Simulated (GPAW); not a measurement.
KCl (honeycomb monolayer), treated twice.

The cell holds 2 atoms: 1 K and 1 Cl. Cell: a = 5.159 Å, b = 5.159 Å, c = 11.400 Å, α = 90.0°, β = 90.0°, γ = 120.0°. Vacuum lies along c.

```xyz
2
Lattice="5.1593 0.0000 0.0000 -2.5796 4.4681 0.0000 0.0000 0.0000 11.4000" Properties=species:S:1:pos:R:3
K     0.0000    2.9787    5.6963
Cl    2.5796    1.4894    5.7036
```

The structure was relaxed with PBE. The runs that relaxed it are not among those shown.

The first (GPAW, one-shot HSE06 on PBE, PAW, 6×6×1 mesh, static) moved the gap on the mesh from 4.73 eV to 5.96 eV.

Q: What gap does the second give (GPAW, G0W0 on PBE, PAW, 6×6×1 mesh, 198 bands, screening to 48 eV, full frequency, Hilbert transform)?

8.43 eV, that is +2.46 eV from the first. The hybrid holds a fixed share of exchange, while G0W0 computes the screening of this system.

These stock PAW sets were not made for GW.

In the G0W0 run levels were corrected at 2 k points alone, so a gap called «on the mesh» is the least over those, and an edge elsewhere would be missed.

Measured cost of this study's runs, whether or not they are used above (GPAW, KCl, 2 atoms, cutoff 450 eV), all on 4 MPI ranks of Arm Neoverse V1, shared host:

| run | level | k-mesh | bands | screening cutoff | frequencies | wall time |
| --- | --- | --- | --- | --- | --- | --- |
| SCF | PBE | 9×9×1 | – | – | – | 13 s |
| states at fixed density | PBE | 6×6×1 | 436 | – | – | 6.4 min |
| G0W0 | PBE | 6×6×1 | 198 | 48 eV | full frequency | 1.8 min |
| hybrid levels | HSE06 on PBE | 6×6×1 | – | – | – | 4.3 s |

Each time is that of one step. Some steps read the files of earlier runs, which need not all be listed here.

[Paths, hosts, dates, memory and timing lines, banners, echoed tables and standing remarks are left out of the program output.]

[Logs are printed without paths, hosts, clocks, repeated set-up lines and the standing remarks that a program may print on its own settings, such as how far it seeks lower states.]

[Runs of the session that timed out or met a known fault of the program may be left out.]

[Hosts, paths, dates, database ids (printed as entryN), source tags and the programs' standing remarks are cut or masked in the printed files.]
